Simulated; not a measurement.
# What other settings do to the phonons of ScB3 (built on the sites of a database entry of ScGa3), part 2 of 2

Wanted: the effect of changed and faulty phonon settings on ScB3 (built on the sites of a database entry of ScGa3).

DFT LDA, scalar-relativistic, plane waves, norm-conserving pseudopotentials.

So far, highest frequency on the path or at a solved wavevector (cm⁻¹): step 3 (response at finite wavevector) 645.

The structure was built from a prototype and need not be the compound's stable phase.

## Step 5: Test: response accuracy high (continued)

Patterns of degenerate modes are one choice out of their space. The modes at Γ (shares of kinetic energy by element, %) (negative means imaginary):

```tsv
mode	frequency (cm⁻¹)	symmetry	Sc %	B %
1	-404.2	T1u	3	97
2	-404.2	T1u	3	97
3	-404.2	T1u	3	97
4	0.0	acoustic	58	42
5	0.0	acoustic	58	42
6	0.0	acoustic	58	42
7	399.4	T2u	0	100
8	399.4	T2u	0	100
9	399.4	T2u	0	100
10	644.0	T1u	39	61
11	644.0	T1u	39	61
12	644.0	T1u	39	61
```

With response accuracy high the modes at Γ move by less than 0.1 cm⁻¹.

## Step 6: Test: a typed displacement of 0.002 Å

The change under test: a typed displacement of 0.002 Å. A short step drowns in force noise and a long one picks up anharmonic terms. Against the base run the input also has finite displacements, to which this key belongs, in place of linear response, in the unit cell.

input.yaml

```yaml
crystal:
  lattice:
    - [3.264037933, 0.0, 0.0]
    - [0.0, 3.264037933, 0.0]
    - [0.0, 0.0, 3.264037933]
  atoms:
    - { symbol: Sc, position: [0.0, 0.0, 0.0] }
    - { symbol: B, position: [0.0, 0.5, 0.5] }
    - { symbol: B, position: [0.5, 0.0, 0.5] }
    - { symbol: B, position: [0.5, 0.5, 0.0] }
kpoints:
  mp_grid: { grid: [12, 12, 12] }
hamiltonian:
  xc: lda
  pseudopotentials: { kind: nc }
scf:
  occupations: { method: methfessel_paxton, width: 0.15 }
output:
  eigenvalues: true
phonons:
  method: fd
  supercell: [1, 1, 1]
  amplitude: 0.002
```

The run is started by

```sh
$ dft run input.yaml --threads 4 --pin off --max-ram 7168MiB --backend cpu --events-out ev --progress --plain --runs-dir out
```

Log:

```text
[...]
Crystal: 4 atoms, lattice volume = 34.775 Å³
Basis set: ecut = 1061.244064 eV, 2777 PW (Γ)
Bands: 14, of which v1, the nominal top of the filled ones, is band 10 counted from 1 (9 counted from 0)
Symmetry: 48 space group operations
k-points: 84 of 1728
[...]
SCF iter   1: F=—  HF=-1556.074096 eV  |F-HF|=—  |Δ(HF+E_count)|=         —  Δρ=4.73e-2  dr2=1.25e0  ethr=3.10e-3  ⟨swp⟩=5.2  Hψ=5771  notcnv=0
[...]
SCF iter   8: F=-1555.693907 eV  HF=-1555.693907 eV  |F-HF|=2.75e-11  |Δ(HF+E_count)|=   2.75e-9  S|Δr|=    0.00e0  Δρ=5.99e-7  dr2=3.90e-11  ethr=1.00e-12  ⟨swp⟩=6.0  Hψ=6954  notcnv=0
SCF 1 converged in 8 iterations: F = -1555.693907 eV  dr2 = 3.90e-11
Symmetry: 6 space group operations
k-points: 189 of 1728 (time reversal used)
[...]
SCF iter   8: F=-1555.693855 eV  HF=-1555.693855 eV  |F-HF|=6.82e-13  |Δ(HF+E_count)|=  3.18e-12  S|Δr|=    0.00e0  Δρ=6.66e-8  dr2=8.70e-13  ethr=1.00e-12  ⟨swp⟩=6.0  Hψ=11551  notcnv=0
SCF 2 converged in 8 iterations: F = -1555.693855 eV  dr2 = 8.70e-13
Symmetry: 2 space group operations
k-points: 476 of 1728 (time reversal used)
[...]
SCF iter   1: F=—  HF=-1555.693903 eV  |F-HF|=—  |Δ(HF+E_count)|=         —  Δρ=1.45e-4  dr2=7.19e-6  ethr=1.29e-8  ⟨swp⟩=3.0  Hψ=50206  notcnv=0  defer=19
eigensolver tolerance schedule calibrated: the retry pair's looser diagonalisation under-reported the residual by θ = 0.64 (0.12/decade); ethr = c·dr2/N_el runs at the constant in force after the calibration composes with the one it found (an armed cap, an earlier calibration), c = 7.1e-2
SCF iter   2: F=—  HF=-1555.693900 eV  |F-HF|=—  |Δ(HF+E_count)|=   2.20e-6  S|Δr|=    0.00e0  Δρ=5.39e-5  dr2=4.34e-7  ethr=1.29e-8  ⟨swp⟩=2.1  Hψ=9701  notcnv=0  defer=19
[...]
SCF iter   6: F=-1555.693900 eV  HF=-1555.693900 eV  |F-HF|=2.50e-12  |Δ(HF+E_count)|=  2.05e-12  S|Δr|=    0.00e0  Δρ=7.93e-8  dr2=2.24e-12  ethr=1.00e-12  ⟨swp⟩=6.8  Hψ=32600  notcnv=0
SCF 3 converged in 6 iterations: F = -1555.693900 eV  dr2 = 2.24e-12
SCF converged after 8 iterations
[...]
Free energy (F): -1555.693907 eV
[...]
Internal energy: -1555.694674 eV  (E = F + TS)
E sigma→0 (E₀):  -1555.694098 eV
Entropy (-TS):   0.000767 eV (0.192 meV/atom)
Fermi energy:    12.899762 eV
[...]
--- Band table (eV; the first three rows and the last of 84) ---
  k-point 0: bands = [... 6 lower, 9.6634, 10.1537, 10.1537, 10.1537, 16.6930, 16.6930, 16.6930, 17.0530]
  k-point 1: bands = [... 6 lower, 9.7074, 10.1409, 10.1409, 10.9678, 15.8945, 15.8945, 16.7149, 16.7528]
  k-point 2: bands = [... 6 lower, 9.8350, 10.0969, 10.0969, 11.9798, 15.1773, 15.1773, 16.0763, 16.7754]
  k-point 83: bands = [... 6 lower, 6.6550, 6.6550, 9.5931, 9.5931, 9.5931, 18.4201, 18.4201, 20.9859]
--- Phonons: 2 displaced members + reference (amplitude 0.002 Å, Σ member SCF iterations 14) ---
  symmetry images taken by strict's conditions (phonons.symmetry_images: auto; settled by no image being taken that strict refuses)
  ASR residual: 1.068e-3 → 0.000e0 eV/Å²; symmetrization residual: 2.228e-4 eV/Å²
  largest component of a force at the reference: 6.7e-30 eV/Å
  ASR residual per site (eV/Å²): 1.07e-3 2.83e-4 2.83e-4 2.83e-4
[...]
```

The job ended after 34 s (4 threads of Arm Neoverse V1, shared host; peak memory 0.99 GiB; 2.2 min of CPU time).

This step gave:

- sum-rule residual before enforcement: 0.001068 eV/Å²

Patterns of degenerate modes are one choice out of their space. Modes at Γ, with each element's share of the kinetic energy (negative means imaginary):

```tsv
mode	frequency (cm⁻¹)	symmetry	Sc %	B %
1	-404.2	T1u	3	97
2	-404.2	T1u	3	97
3	-404.2	T1u	3	97
4	0.0	acoustic	58	42
5	0.0	acoustic	58	42
6	0.0	acoustic	58	42
7	399.4	T2u	0	100
8	399.4	T2u	0	100
9	399.4	T2u	0	100
10	644.0	T1u	39	61
11	644.0	T1u	39	61
12	644.0	T1u	39	61
```

With finite displacements and a typed displacement of 0.002 Å in place of linear response, the modes at Γ move by less than 0.1 cm⁻¹.

## Step 7: Results

| Quantity | Value |
| --- | --- |
| highest optical mode at the zone centre (no LO-TO term), base | 644 cm⁻¹ |
| lowest optical zone-centre mode, base | -404 cm⁻¹ |
| highest optical mode at the zone centre (no LO-TO term), response accuracy high | 644 cm⁻¹ |
| lowest optical zone-centre mode, response accuracy high | -404 cm⁻¹ |
| highest optical mode at the zone centre (no LO-TO term), a typed displacement of 0.002 Å | 644 cm⁻¹ |
| lowest optical zone-centre mode, a typed displacement of 0.002 Å | -404 cm⁻¹ |

With Anderson mixing at beta 1.5 the run was refused at the start: mixing far too strong. With response accuracy high the modes at Γ move by less than 0.1 cm⁻¹. With finite displacements and a typed displacement of 0.002 Å in place of linear response, the modes at Γ move by less than 0.1 cm⁻¹. The base run itself has imaginary modes: it ran to its end, but the structure is not a minimum. With no gap, or one that is small against the smearing, the frequencies hang on the k mesh and the smearing, most of all near Kohn anomalies. The starting cell was built on a prototype and not taken from a measurement, so the phase need not exist. These are harmonic frequencies at zero temperature: anharmonic shifts, linewidths and thermal expansion are left out.

[Logs are printed without paths, hosts, clocks, repeated set-up lines and the standing remarks that a program may print on its own settings, such as how far it seeks lower states.]

[Hosts, paths, dates, database ids (printed as entryN), source tags and the programs' standing remarks are cut or masked in the printed files.]
